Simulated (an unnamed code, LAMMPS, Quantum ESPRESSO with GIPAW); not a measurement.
# Ge3Si13O32: 17O MQMAS, from peak positions to sites

The model is an amorphous germanium-doped silica of 48 atoms, Ge3Si13O32, relaxed by DFT; shifts by GIPAW (PBE, against liquid water), field gradients by PAW. The triple-quantum MAS spectrum is simulated at 11.7 T (67.6 MHz, spin 5/2), sheared, with both axes in ppm so that δ_F1 = δ_iso − (10/17) δ_QIS and the centre of gravity δ_F2 = δ_iso + δ_QIS.

| ridge | atoms | δ_F1 (ppm) | δ_F2 (ppm) |
| --- | --- | --- | --- |
| 1 | 1 | 117.37 | -21.66 |
| 2 | 1 | 111.09 | -24.25 |
| 3 | 1 | 109.04 | -4.63 |
| 4 | 1 | 103.30 | -3.20 |
| 5 | 1 | 101.65 | -46.47 |
| 6 | 1 | 99.08 | -37.43 |
| 7 | 1 | 98.71 | -23.49 |
| 8 | 1 | 96.95 | -8.83 |
| 9 | 1 | 96.87 | -15.25 |
| 10 | 1 | 95.62 | -39.43 |
| 11 | 1 | 95.58 | -13.62 |
| 12 | 1 | 86.01 | 5.87 |
| 13 | 1 | 77.48 | -16.18 |
| 14 | 1 | 75.15 | -7.38 |
| 15 | 1 | 74.91 | 6.52 |
| 16 | 1 | 74.46 | -17.18 |
| 17 | 1 | 74.20 | -7.26 |
| 18 | 1 | 74.03 | 2.83 |
| 19 | 1 | 73.73 | -25.71 |
| 20 | 1 | 73.56 | -4.37 |
| 21 | 1 | 73.52 | -21.68 |
| 22 | 1 | 73.23 | -9.38 |
| 23 | 1 | 72.65 | -20.15 |
| 24 | 1 | 72.53 | -2.03 |
| 25 | 1 | 72.27 | -19.69 |
| 26 | 1 | 72.19 | -19.61 |
| 27 | 1 | 72.01 | -26.47 |
| 28 | 1 | 71.49 | -3.76 |
| 29 | 1 | 70.73 | -30.47 |
| 30 | 1 | 69.01 | -31.70 |
| 31 | 1 | 68.86 | -29.09 |
| 32 | 1 | 67.39 | -22.14 |

Q: What are the isotropic shift and the quadrupolar product behind each ridge?

δ_iso = (17 δ_F1 + 10 δ_F2) / 27 and δ_QIS = (17/27)(δ_F2 − δ_F1) = −6000 (P_Q/ν0)² ppm, with P_Q = |C_Q| (1 + η²/3)^½.

| ridge | δ_iso (ppm) | P_Q (MHz) | surroundings in the model | mean bond (Å) | bridge angle (°) |
| --- | --- | --- | --- | --- | --- |
| 1 | 65.9 | 8.16 | bridging Ge-O-Ge | 1.748 | 127 |
| 2 | 61.0 | 8.05 | bridging Ge-O-Si | 1.700 | 144 |
| 3 | 66.9 | 7.38 | bridging Ge-O-Si | 1.709 | 128 |
| 4 | 63.9 | 7.14 | bridging Ge-O-Si | 1.704 | 124 |
| 5 | 46.8 | 8.42 | bridging Ge-O-Si | 1.693 | 156 |
| 6 | 48.5 | 8.09 | bridging Ge-O-Si | 1.707 | 137 |
| 7 | 53.4 | 7.65 | bridging Ge-O-Si | 1.698 | 128 |
| 8 | 57.8 | 7.12 | bridging Ge-O-Si | 1.681 | 132 |
| 9 | 55.3 | 7.33 | bridging Ge-O-Si | 1.685 | 139 |
| 10 | 45.6 | 8.04 | bridging Ge-O-Si | 1.680 | 154 |
| 11 | 55.1 | 7.23 | bridging Ge-O-Si | 1.697 | 128 |
| 12 | 56.3 | 6.20 | bridging Si-O-Si | 1.637 | 134 |
| 13 | 42.8 | 6.70 | bridging Si-O-Si | 1.624 | 158 |
| 14 | 44.6 | 6.29 | bridging Si-O-Si | 1.615 | 160 |
| 15 | 49.6 | 5.72 | bridging Si-O-Si | 1.635 | 129 |
| 16 | 40.5 | 6.63 | bridging Si-O-Si | 1.634 | 145 |
| 17 | 44.0 | 6.25 | bridging Si-O-Si | 1.637 | 135 |
| 18 | 47.7 | 5.84 | bridging Si-O-Si | 1.630 | 133 |
| 19 | 36.9 | 6.90 | bridging Si-O-Si | 1.636 | 156 |
| 20 | 44.7 | 6.11 | bridging Si-O-Si | 1.632 | 142 |
| 21 | 38.3 | 6.75 | bridging Si-O-Si | 1.623 | 155 |
| 22 | 42.6 | 6.29 | bridging Si-O-Si | 1.617 | 154 |
| 23 | 38.3 | 6.67 | bridging Si-O-Si | 1.636 | 150 |
| 24 | 44.9 | 5.98 | bridging Si-O-Si | 1.634 | 137 |
| 25 | 38.2 | 6.64 | bridging Si-O-Si | 1.631 | 150 |
| 26 | 38.2 | 6.63 | bridging Si-O-Si | 1.631 | 150 |
| 27 | 35.5 | 6.87 | bridging Si-O-Si | 1.634 | 156 |
| 28 | 43.6 | 6.00 | bridging Si-O-Si | 1.628 | 137 |
| 29 | 33.2 | 6.96 | bridging Si-O-Si | 1.630 | 161 |
| 30 | 31.7 | 6.95 | bridging Si-O-Si | 1.625 | 159 |
| 31 | 32.6 | 6.85 | bridging Si-O-Si | 1.627 | 156 |
| 32 | 34.2 | 6.55 | bridging Si-O-Si | 1.620 | 156 |

The last columns come from the model and can't be read from the spectrum alone. Sites with P_Q over about 8 MHz are hard to excite and would be weak in a measured spectrum. By surroundings the 17O shifts are bridging Ge-O-Ge: 65.9; bridging Ge-O-Si: 45.6 to 66.9; bridging Si-O-Si: 31.7 to 56.3 ppm. Over the 21 sites of class bridging Si-O-Si, δ_iso falls with the mean bridging angle, by 0.45 ppm for each degree (correlation -0.77). The shares of structural units belong to this one small cell, cooled at 10 K/ps, and are not those of a real glass. In tests on four oxide crystals this set-up gave field gradients 4 to 9 % above those of a second PAW code at oxygen, and 6 % below at Al in corundum. The response used a single k-point, (¼, ¼, ¼). In tests on three oxide cells of about 25 atoms that left errors of 1 to 3.5 ppm on Si and Al, under 1 ppm on B, Li and H and 5 to 12 ppm on O (r.m.s., against a shifted 2×2×2 mesh); other nuclei were not tested. Spans missed by up to 10 ppm on Si and Al and by tens of ppm on O, so none are given for anions. The reference line of 17O has a scatter of 5.0 ppm.

Wall times in the study that this comes from, which may hold more runs than are used here (PBE, Si13Ge3O32, 48 atoms), on shared hosts:

| program | run | k-mesh | cutoff | hardware | wall time |
| --- | --- | --- | --- | --- | --- |
| unnamed code | SCF and fields at the nuclei | 2×2×2 | 420 eV | 4 threads of Arm Neoverse V1 | 51 s |

Each time is that of one step. Some steps read the files of earlier runs, which need not all be listed here.

[Hosts, paths, dates, database ids (printed as entryN), source tags and the programs' standing remarks are cut or masked in the printed files.]

[Where a shifted k mesh is named, it is that of the shielding runs; field gradients and relaxations by the unnamed code can have run on the unshifted mesh.]

[This study's Quantum ESPRESSO runs used a patched development version (8.0dev).]
